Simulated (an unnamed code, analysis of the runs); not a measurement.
## Scatterers in a linear C chain

Which defect blocks the current most, and in which spin?

Main program and level: unnamed code; DFT RPBE, plane waves, PAW; relaxation of a chain's period, in the first sound run; inputs show where later runs differ.

Most raw output is cut from this account.

## (1) Set-up

The cell holds 1 atom: 1 C. Its edges and angles: a = 7.500 Å, b = 7.500 Å, c = 1.414 Å, α = 90.0°, β = 90.0°, γ = 90.0°. Vacuum lies along a and b. The structure's axis is c.

## (2) Relaxing the period

Band widths follow the bond lengths, so the chain is relaxed first. The atoms and the third cell vector are free; the box across stays fixed as vacuum. Moments are seeded so that a magnetic state can form if it lies lower. A Fermi-Dirac smearing is set since the result may be a metal. The pressure printed is a third of the stress's trace over the whole box, vacuum included; only the stress along the axis is relaxed.

File input.yaml:

```yaml
crystal:
  lattice:
    - [7.5, 0.0, 0.0]
    - [0.0, 7.5, 0.0]
    - [0.0, 0.0, 1.4136]
  atoms:
    - { symbol: C, position: [0.5, 0.5, 0.0], spin: 0.3 }
magnetization:
  spin_polarized: true
kpoints:
  mp_grid: { grid: [1, 1, 57] }
scf:
  occupations: { method: fermi_dirac, width: 0.05 }
hamiltonian:
  xc: rpbe
relax:
  cell: { fix: [a, b, alpha, beta, gamma] }
  max_steps: 60
```

Command:

```bash
$ dft run input.yaml --threads 4 --pin off --max-ram 8192MiB --backend cpu --events-out ev --progress --plain --runs-dir out
```

The job ended after 5.2 s (4 threads of Arm Neoverse V1, shared host; peak memory 0.31 GiB; 19 s of CPU time).

Step by step:

| step | energy less that of the first step (eV) | largest force component (eV/Å) | pressure (GPa) | volume (Å³) |
| --- | --- | --- | --- | --- |
| 1 | 0.0000 | 0.0000 | -6.38 | 79.52 |
| 2 | -0.3680 | 0.0000 | -3.50 | 75.64 |
| 3 | -0.4773 | 0.0000 | 0.84 | 71.76 |
| 4 | -0.4818 | 0.0000 | 0.01 | 72.39 |
| 5* | -0.4807 | 0.0000 | -0.01 | 72.39 |
| 6 | -0.4807 | 0.0000 | 0.01 | 72.38 |
| 7* | -0.4807 | 0.0000 | 0.01 | 72.38 |

Relaxation steps marked * repeat the geometry before them on a plane-wave basis chosen anew for their cell, so energy and pressure can jump there.

| cell as run | before | after | change |
| --- | --- | --- | --- |
| c (Å) | 1.414 | 1.287 | -9.0 % |

The relaxed structure:

```xyz
1
Lattice="7.5000 0.0000 0.0000 0.0000 7.5000 0.0000 0.0000 0.0000 1.2867" Properties=species:S:1:pos:R:3
C     3.7500    3.7500    0.0000
```

Numbers from this step:

```
energy at zero smearing    : -251.3589 eV
cell length along the wire : 1.287 Å
```

The cell's length comes to 1.287 Å with no moment.

## (3) The wire at its relaxed period

This step: DFT RPBE, plane waves, PAW; channels and complex bands of a perfect chain (unnamed code).

At the relaxed period the Bloch states of the perfect chain are found at each energy: those that move forward count the open channels, and those that decay describe how a disturbance dies away inside the wire itself. An energy step of 0.035 eV is under the 0.039 eV that the program asks for its thermal average at 300 K.

input.yaml, the sections that differ from step 2:

```yaml
crystal:
  lattice:
    - [7.5, 0.0, 0.0]
    - [0.0, 7.5, 0.0]
    - [0.0, 0.0, 1.2867277183]
  atoms:
    - { symbol: C, position: [0.5, 0.5, 0.0] }
kpoints:
  mp_grid: { grid: [1, 1, 63] }
output:
  transmission:
    e_range: [-2, 2]
    de: 0.035
    kmesh: [1, 1]
    reduced_basis: true
    leads: [[0, 0]]
# scf, hamiltonian: as in step 2
# magnetization: removed
# relax: removed
```

Wall time 4 s (4 threads); peak memory 0.33 GiB.

Numbers from this step:

| Item | Value |
| --- | --- |
| energy at zero smearing | -251.3595 eV |
| channels at the energy nearest the Fermi level, one spin | 2 |
| conductance of the lead as this run defines it | 2.000 G₀ |
| band gap | 0 eV |

The open channels of the lead, one spin stays at 2 for energy from -2 to 1.99 eV.

The slowest values at each energy, most degenerate partners merged, listed up to 1.5 1/Å. Im kz of the slowest decaying states against energy, zero at the Fermi level:

| energy (eV) | decay 1 (Å⁻¹) | decay 2 (Å⁻¹) | decay 3 (Å⁻¹) | decay 4 (Å⁻¹) |
| --- | --- | --- | --- | --- |
| -2.0000 | 0.842 | 1.25 | 1.45 | 1.50 |
| -1.7550 | 0.844 | 1.22 | 1.43 | 1.48 |
| -1.5100 | 0.845 | 1.20 | 1.41 | 1.45 |
| -1.2650 | 0.845 | 1.17 | 1.38 | 1.43 |
| -0.9850 | 0.845 | 1.14 | 1.36 | 1.40 |
| -0.7400 | 0.844 | 1.11 | 1.33 | 1.38 |
| -0.4950 | 0.842 | 1.08 | 1.31 | 1.36 |
| -0.2500 | 0.840 | 1.05 | 1.28 | 1.33 |
| -0.0050 | 0.837 | 1.01 | 1.26 | 1.31 |
| 0.2400 | 0.834 | 0.981 | 1.23 | 1.28 |
| 0.4850 | 0.830 | 0.947 | 1.21 | 1.26 |
| 0.7650 | 0.824 | 0.906 | 1.17 | 1.23 |
| 1.0100 | 0.819 | 0.869 | 1.15 | 1.20 |
| 1.2550 | 0.813 | 0.830 | 1.12 | 1.18 |
| 1.5000 | 0.789 | 0.806 | 1.09 | 1.15 |
| 1.7450 | 0.746 | 0.799 | 1.06 | 1.12 |

By hand: the program gives 2.7549 × 10^14 S/m² over the cell's cross-section of 56.25 Å² = 5.625 × 10^-19 m², so one cell conducts 1.550 × 10^-4 S. Divided by G0 = 2e²/h = 7.748 × 10^-5 S this is 2.00 G0, a resistance of 6.45 kΩ.

At the computed energy nearest the Fermi level there are 2 channels a spin, and the thermal average gives 2.00 G₀.

## (4) Relaxation of the scattering region, defect one C replaced by Al

This step: DFT RPBE, plane waves, PAW; relaxation of a junction in a chain, ends held (unnamed code).

System of this step: linear C chain, one C replaced by Al. The cell holds 16 atoms: 15 C and 1 Al. Cell: a = 7.500 Å, b = 7.500 Å, c = 21.398 Å, α = 90.0°, β = 90.0°, γ = 90.0°. Regions: held atoms, 7 atoms (7 C); free atoms, 9 atoms (8 C and 1 Al). Vacuum lies along a and b. The structure's axis is c.

9 atoms at the defect are free to relax, while 7 stay where the perfect chain has them, so that the ends still repeat as a lead.

File input.yaml:

```yaml
crystal:
  lattice:
    - [7.5, 0.0, 0.0]
    - [0.0, 7.5, 0.0]
    - [0.0, 0.0, 21.3976434934]
  atoms:
    - { symbol: C, position: [0.5, 0.5, 0.0] }
    - { symbol: C, position: [0.5, 0.5, 0.060134085] }
    - { symbol: C, position: [0.5, 0.5, 0.120268171] }
    - { symbol: C, position: [0.5, 0.5, 0.180402256] }
    - { symbol: C, position: [0.5, 0.5, 0.240536341] }
    - { symbol: C, position: [0.5, 0.5, 0.300670426] }
    - { symbol: C, position: [0.5, 0.5, 0.360804512] }
    - { symbol: C, position: [0.5, 0.5, 0.420938597] }
    - { symbol: Al, position: [0.5, 0.5, 0.5] }
    - { symbol: C, position: [0.5, 0.5, 0.579061403] }
    - { symbol: C, position: [0.5, 0.5, 0.639195488] }
    - { symbol: C, position: [0.5, 0.5, 0.699329574] }
    - { symbol: C, position: [0.5, 0.5, 0.759463659] }
    - { symbol: C, position: [0.5, 0.5, 0.819597744] }
    - { symbol: C, position: [0.5, 0.5, 0.879731829] }
    - { symbol: C, position: [0.5, 0.5, 0.939865915] }
kpoints:
  mp_grid: { grid: [1, 1, 3] }
scf:
  occupations: { method: fermi_dirac, width: 0.05 }
hamiltonian:
  xc: rpbe
relax:
  constraints: [{ sites: [0, 1, 2, 3, 13, 14, 15] }]
  f_tol: 0.03
  max_steps: 40
```

Run time: 9.1 s. Hardware: 4 threads; peak memory 1.1 GiB; 34 s of CPU time.

Relaxation path:

| step | energy less that of the first step (eV) | largest force component (eV/Å) |
| --- | --- | --- |
| 1 | 0.0000 | 4.6458 |
| 2 | -0.2679 | 1.6527 |
| 3 | -0.3062 | 0.0701 |
| 4 | -0.3063 | 0.0299 |

Forces are held to the 16 operations that the run works with; a distortion that breaks them can't arise in this run.

The atoms that moved most (Å):

| atom | dx | dy | dz | length |
| --- | --- | --- | --- | --- |
| C8 | 0.000 | 0.000 | -0.067 | 0.067 |
| C10 | 0.000 | 0.000 | 0.067 | 0.067 |
| C12 | 0.000 | 0.000 | 0.038 | 0.038 |
| C6 | 0.000 | 0.000 | -0.038 | 0.038 |
| C7 | 0.000 | 0.000 | -0.033 | 0.033 |
| C11 | 0.000 | 0.000 | 0.033 | 0.033 |
| C5 | 0.000 | 0.000 | -0.008 | 0.008 |
| C13 | 0.000 | 0.000 | 0.008 | 0.008 |

Final coordinates:

```cif
data_structure
_symmetry_space_group_name_H-M 'P 1'
_symmetry_Int_Tables_number 1
_cell_length_a 7.5000
_cell_length_b 7.5000
_cell_length_c 21.3976
_cell_angle_alpha 90.000
_cell_angle_beta 90.000
_cell_angle_gamma 90.000
_cell_volume 1203.62
loop_
_atom_site_label
_atom_site_type_symbol
_atom_site_fract_x
_atom_site_fract_y
_atom_site_fract_z
_atom_site_occupancy
C1 C 0.50000 0.50000 0.00000 1
C2 C 0.50000 0.50000 0.06013 1
C3 C 0.50000 0.50000 0.12027 1
C4 C 0.50000 0.50000 0.18040 1
C5 C 0.50000 0.50000 0.24018 1
C6 C 0.50000 0.50000 0.29888 1
C7 C 0.50000 0.50000 0.35928 1
C8 C 0.50000 0.50000 0.41779 1
Al9 Al 0.50000 0.50000 0.50000 1
C10 C 0.50000 0.50000 0.58221 1
C11 C 0.50000 0.50000 0.64072 1
C12 C 0.50000 0.50000 0.70112 1
C13 C 0.50000 0.50000 0.75982 1
C14 C 0.50000 0.50000 0.81960 1
C15 C 0.50000 0.50000 0.87973 1
C16 C 0.50000 0.50000 0.93987 1
```

Numbers from this step:

```yaml
energy_at_zero_smearing: -4308.4401 eV
```

The largest force component on a free atom ends at 0.030 eV/Å, under the limit of 0.03. Al ends nearest to C at 1.76 Å and C at 1.76 Å.

## (5) The open system, defect one C replaced by Al

This step: DFT RPBE, plane waves, PAW; transmission of a junction in a chain (unnamed code).

The cell is now read as a scatterer between two semi-infinite leads, named by two sites one period apart. The scattering states in its self-consistent potential are matched to the leads' states at each energy. One point across is taken, as for a wire in vacuum.

File input.yaml:

```yaml
crystal:
  lattice:
    - [7.5, 0.0, 0.0]
    - [0.0, 7.5, 0.0]
    - [0.0, 0.0, 21.3976434934]
  atoms:
    - { symbol: C, position: [0.5, 0.5, 0.0] }
    - { symbol: C, position: [0.5, 0.5, 0.060134085] }
    - { symbol: C, position: [0.5, 0.5, 0.120268171] }
    - { symbol: C, position: [0.5, 0.5, 0.180402256] }
    - { symbol: C, position: [0.5, 0.5, 0.2401784169] }
    - { symbol: C, position: [0.5, 0.5, 0.2988767178] }
    - { symbol: C, position: [0.5, 0.5, 0.3592820437] }
    - { symbol: C, position: [0.5, 0.5, 0.4177891303] }
    - { symbol: Al, position: [0.5, 0.5, 0.5] }
    - { symbol: C, position: [0.5, 0.5, 0.5822108697] }
    - { symbol: C, position: [0.5, 0.5, 0.6407179563] }
    - { symbol: C, position: [0.5, 0.5, 0.7011232822] }
    - { symbol: C, position: [0.5, 0.5, 0.7598215831] }
    - { symbol: C, position: [0.5, 0.5, 0.819597744] }
    - { symbol: C, position: [0.5, 0.5, 0.879731829] }
    - { symbol: C, position: [0.5, 0.5, 0.939865915] }
kpoints:
  mp_grid: { grid: [1, 1, 6] }
scf:
  occupations: { method: fermi_dirac, width: 0.05 }
hamiltonian:
  xc: rpbe
output:
  transmission:
    e_range: [-2, 2]
    de: 0.035
    kmesh: [1, 1]
    reduced_basis: true
    leads: [[15, 0]]
  dos: { projected: true, e_range: [-4, 3] }
  write_potential: true
  write_density: true
  volumetric_format: npy
  elf: true
```

Wall time 18 s (4 threads); peak memory 1.6 GiB.

Numbers from this step:

```
energy at zero smearing                                      : -4308.4107 eV
transmission at the energy nearest the Fermi level, one spin : 0.4677
step of the lead's Hamiltonian                               : 12.1 meV
conductance of the junction                                  : 0.4701 G₀
```

Transmission, one spin against energy, zero at the Fermi level:

| energy (eV) | transmission, one spin |
| --- | --- |
| -2.00 | 0.110 |
| -1.90 | 0.115 |
| -1.79 | 0.120 |
| -1.69 | 0.126 |
| -1.58 | 0.132 |
| -1.48 | 0.140 |
| -1.37 | 0.148 |
| -1.23 | 0.161 |
| -1.12 | 0.173 |
| -1.02 | 0.187 |
| -0.92 | 0.203 |
| -0.81 | 0.221 |
| -0.70 | 0.243 |
| -0.60 | 0.267 |
| -0.49 | 0.294 |
| -0.39 | 0.325 |
| -0.28 | 0.359 |
| -0.18 | 0.397 |
| -0.07 | 0.438 |
| -0.01 | 0.468 |
| 0.07 | 0.498 |
| 0.17 | 0.547 |
| 0.28 | 0.597 |
| 0.38 | 0.650 |
| 0.48 | 0.704 |
| 0.59 | 0.758 |
| 0.69 | 0.813 |
| 0.80 | 0.868 |
| 0.91 | 0.923 |
| 1.01 | 0.978 |
| 1.11 | 1.03 |
| 1.22 | 1.09 |
| 1.36 | 1.16 |
| 1.47 | 1.22 |
| 1.57 | 1.27 |
| 1.68 | 1.33 |
| 1.78 | 1.38 |
| 1.89 | 1.44 |
| 1.99 | 1.49 |

The open channels of the lead, one spin stays at 2 for energy from -2 to 1.99 eV.

Projected DOS an atom over height of the atomic layer and energy from the Fermi level. Layers: C C C C C C C C Al C C C C C C C (hydrogen named only where alone); broadened by a Gaussian of 0.15 eV, since few k-points sample the long cell.

Ten even steps from '_' (0.00 states/eV) to '@' (1.57 states/eV), each cell a mean:
```
::__::__....__::..::__....__::__
--__--__::....::==::....::__--__
::__::__::......++......::__::__
________________..______________
________________________________
__--__--__::__::..::__::__--__--
__++__++__==__======__==__++__++
__::__::__::__::::::__::__::__::
________________________________
________________________________
==__--....--__--..--__--....--__
**__++::::==__++::++__==::::++__
..__..____..__..__..__..____..__
________________________________
__::..__--__..--__--..__--__..::
__++==__**..::**..**::..**__==++
__....__..____..__..____..__....
..____..____....__....____..____
**::__++--__++++__++++__--++__::
--..__--::__----__----__::--__..
__..::..____::..__..::____..::..
__==@@++__--@@++__++@@--__++@@==
```
Columns: height of the atomic layer (Å) from 0 to 20.1 (not evenly spaced); rows upwards: energy from the Fermi level (eV) from -3.98 to 1.47.

Valence density in the ca plane at fractional y = 0.500, with atoms of C and Al within 0.2 Å of it. It is the smooth field of the valence electrons, not physical close to the nuclei.

Ten even steps from '0' (0.0 e/Å³) to '9' (2.5 e/Å³), each cell a mean:
```
00000000000000000000000000000000000000000000
00000000000000000000000000000000000000000000
00000000000000000000000000000000000000000000
00000000000000000000000000000000000000000000
00000000000000000000000000000000000000000000
00000000000000000000000000000000000000000000
00000000000000000000000000000000000000000000
11111111111111111111111000011111111111111111
55555555555555555555532000124555555555555555
98789789879988987998762000147799879879988997
77677677767777776777652000136678767767776776
33333333333333233333321000112333332333333333
00000000000000000001100000000100000000000000
00000000000000000000000000000000000000000000
00000000000000000000000000000000000000000000
00000000000000000000000000000000000000000000
00000000000000000000000000000000000000000000
00000000000000000000000000000000000000000000
00000000000000000000000000000000000000000000
00000000000000000000000000000000000000000000
```
Columns run along c (16.0 Å, from fractional 0.09 to 0.83 of the cell), rows up along a (7.5 Å). Atoms in or near the plane, at fractional coordinates: C at (0.12, 0.50), C at (0.18, 0.50), C at (0.24, 0.50), C at (0.30, 0.50), C at (0.36, 0.50), C at (0.42, 0.50), Al at (0.50, 0.50), C at (0.58, 0.50), C at (0.64, 0.50), C at (0.70, 0.50), C at (0.76, 0.50), C at (0.82, 0.50).

ELF in the ca plane at fractional y = 0.500, with atoms of C and Al within 0.2 Å of it. It is the smooth field of the valence electrons, not physical close to the nuclei.

Ten even steps from '0' (0.00) to '9' (0.91), each cell a mean:
```
00000000000000000000000000000000000000000000
00000000000000000000000000000000000000000000
00000000000000000000000000000000000000000000
00000000000000000000010000011000000000000000
00000000000000000011222111222210000000000000
22222221112222111223454322455432211122221122
54455554445555444556777533677655444455544445
77778777777877776787899623898778767777877777
97589669758966975886799301798679669857966985
95178239616823960782399121597159329715922870
96379449737944972884599201697369549736944972
88788778878877876887899512899788778878877887
66666666666766655667788524788766655666666666
33333333333333222344566423566543322333333333
11111111011111000112333211233221100111110011
00000000000000000001111100111100000000000000
00000000000000000000000000000000000000000000
00000000000000000000000000000000000000000000
00000000000000000000000000000000000000000000
00000000000000000000000000000000000000000000
```
Columns run along c (16.0 Å, from fractional 0.09 to 0.83 of the cell), rows up along a (7.5 Å). Atoms in or near the plane, at fractional coordinates: C at (0.12, 0.50), C at (0.18, 0.50), C at (0.24, 0.50), C at (0.30, 0.50), C at (0.36, 0.50), C at (0.42, 0.50), Al at (0.50, 0.50), C at (0.58, 0.50), C at (0.64, 0.50), C at (0.70, 0.50), C at (0.76, 0.50), C at (0.82, 0.50).

Electrostatic potential energy in the ca plane at fractional y = 0.500, with atoms of C and Al within 0.2 Å of it. With pseudopotentials it is smooth inside the atoms' cores, unlike the true potential.

Values in eV, 11 rows by 16 columns, each cell a mean:
```
  2   2   2   2   1   1   1   1   1   1   1   1   1   1   2   2
  2   2   2   2   2   1   1   1   0   0   1   1   1   2   2   2
  2   2   2   1   1   1   1   1  -1  -1   1   1   1   1   1   2
  0   0   0   0   0   0   0   0  -5  -5   0   0   0   0   0   0
-22 -20 -22 -26 -24 -21 -21 -22 -16 -16 -22 -21 -21 -24 -26 -22
-49 -48 -50 -57 -54 -48 -50 -49 -16 -16 -49 -50 -48 -54 -57 -50
-11  -9 -11 -12 -12 -10 -10 -11 -14 -14 -11 -10 -10 -12 -12 -11
  1   1   1   1   1   1   1   0  -3  -3   0   1   1   1   1   1
  2   2   2   2   1   1   1   1   0   0   1   1   1   1   2   2
  2   2   2   2   1   1   1   1   1   1   1   1   1   1   2   2
  2   2   2   2   1   1   1   1   1   1   1   1   1   1   2   2
```
Columns run along c (16.0 Å, from fractional 0.09 to 0.83 of the cell; values clipped at the 3rd and 97th percentile), rows up along a (7.5 Å). Atoms in or near the plane, at fractional coordinates: C at (0.12, 0.50), C at (0.18, 0.50), C at (0.24, 0.50), C at (0.30, 0.50), C at (0.36, 0.50), C at (0.42, 0.50), Al at (0.50, 0.50), C at (0.58, 0.50), C at (0.64, 0.50), C at (0.70, 0.50), C at (0.76, 0.50), C at (0.82, 0.50).

By hand: the program gives 6.4760 × 10^13 S/m² over the cell's cross-section of 56.25 Å² = 5.625 × 10^-19 m², so one cell conducts 3.643 × 10^-5 S. Divided by G0 = 2e²/h = 7.748 × 10^-5 S this is 0.470 G0, a resistance of 27.5 kΩ.

The conductance is 0.470 G₀, with 2 channels a spin open in the lead. The lead's Hamiltonian steps by 12.1 meV, which the program lets pass, though it counts in the error estimate. The largest term of the program's error estimate is 12 %.

## (6) Landauer integrals

This step: Landauer integrals over the computed T(E), interpolated linearly between its energies (analysis of the runs above).

Conductance and thermopower are moments of T(E) over the thermal window; sliding the window along E stands for a gate that leaves T(E) rigid.

Numbers from this step:

```yaml
conductance_at_300_k_interpolated_from_t_e: 0.4702 G₀
thermopower_at_300_k: -6.699 μV/K
lorenz_number_over_l0: 0.9996
```

T(E) held rigid; rough near sharp steps of T(E). Table of conductance at 300 K by shift of the leads' level:

| shift of the leads' level (eV) | conductance at 300 K (G₀) |
| --- | --- |
| -1.65 | 0.128 |
| -1.55 | 0.134 |
| -1.40 | 0.146 |
| -1.30 | 0.154 |
| -1.20 | 0.165 |
| -1.10 | 0.177 |
| -0.95 | 0.198 |
| -0.85 | 0.214 |
| -0.75 | 0.234 |
| -0.65 | 0.255 |
| -0.50 | 0.293 |
| -0.40 | 0.322 |
| -0.30 | 0.354 |
| -0.15 | 0.409 |
| -0.05 | 0.449 |
| 0.05 | 0.492 |
| 0.15 | 0.538 |
| 0.30 | 0.610 |
| 0.40 | 0.660 |
| 0.50 | 0.711 |
| 0.65 | 0.790 |
| 0.75 | 0.842 |
| 0.85 | 0.894 |
| 0.95 | 0.947 |
| 1.10 | 1.02 |
| 1.20 | 1.08 |
| 1.30 | 1.13 |
| 1.40 | 1.18 |
| 1.55 | 1.26 |
| 1.65 | 1.31 |

T(E) held rigid; rough near sharp steps of T(E). Thermopower at 300 K against shift of the leads' level:

| shift of the leads' level (eV) | thermopower at 300 K (μV/K) |
| --- | --- |
| -1.65 | -3.41 |
| -1.55 | -3.69 |
| -1.45 | -4.00 |
| -1.40 | -4.17 |
| -1.30 | -4.53 |
| -1.20 | -4.90 |
| -1.10 | -5.26 |
| -1.05 | -5.44 |
| -0.95 | -5.79 |
| -0.85 | -6.11 |
| -0.75 | -6.39 |
| -0.65 | -6.63 |
| -0.60 | -6.72 |
| -0.50 | -6.88 |
| -0.40 | -6.97 |
| -0.30 | -7.00 |
| -0.20 | -6.96 |
| -0.15 | -6.92 |
| -0.05 | -6.79 |
| 0.05 | -6.60 |
| 0.15 | -6.37 |
| 0.20 | -6.23 |
| 0.30 | -5.95 |
| 0.40 | -5.64 |
| 0.50 | -5.32 |
| 0.60 | -5.01 |
| 0.65 | -4.86 |
| 0.75 | -4.56 |
| 0.85 | -4.29 |
| 0.95 | -4.04 |
| 1.05 | -3.82 |
| 1.10 | -3.72 |
| 1.20 | -3.54 |
| 1.30 | -3.39 |
| 1.40 | -3.25 |
| 1.45 | -3.19 |
| 1.55 | -3.07 |
| 1.65 | -2.96 |

The two levels move by half the bias each and T(E) is held rigid. Table of current from the zero-bias T(E) by bias:

| bias (V) | current from the zero-bias T(E) (μA) |
| --- | --- |
| 0.000 | 0 |
| 0.100 | 3.64 |
| 0.200 | 7.29 |
| 0.300 | 11.0 |
| 0.400 | 14.6 |
| 0.500 | 18.3 |
| 0.600 | 22.0 |
| 0.700 | 25.8 |
| 0.800 | 29.6 |
| 0.900 | 33.4 |
| 1.000 | 37.3 |
| 1.100 | 41.2 |
| 1.200 | 45.2 |
| 1.300 | 49.2 |
| 1.400 | 53.3 |
| 1.500 | 57.4 |
| 1.600 | 61.6 |
| 1.700 | 65.9 |
| 1.800 | 70.2 |
| 1.900 | 74.6 |
| 2.000 | 79.1 |

By hand, Mott's formula: S = −(π²k²T/3e) d ln T/dE, and π²k²T/3e = 7.33 μV/K × eV at 300 K. The computed T is 0.438 at -0.075 eV and 0.498 at +0.065 eV, so d ln T/dE ≈ 0.917 per eV and S ≈ -6.72 μV/K, against -6.70 from the integrals.

The thermopower is -6.70 μV/K. The Lorenz ratio is 1.00, where the Wiedemann-Franz law gives 1. Moving the level by up to 0.1 eV either way gives -6.9 to -6.5 μV/K.

(Continued in part 2 of 3.)

[Logs are printed without paths, hosts, clocks, repeated set-up lines and the standing remarks that a program may print on its own settings, such as how far it seeks lower states.]

[Hosts, paths, dates, database ids (printed as entryN), source tags and the programs' standing remarks are cut or masked in the printed files.]
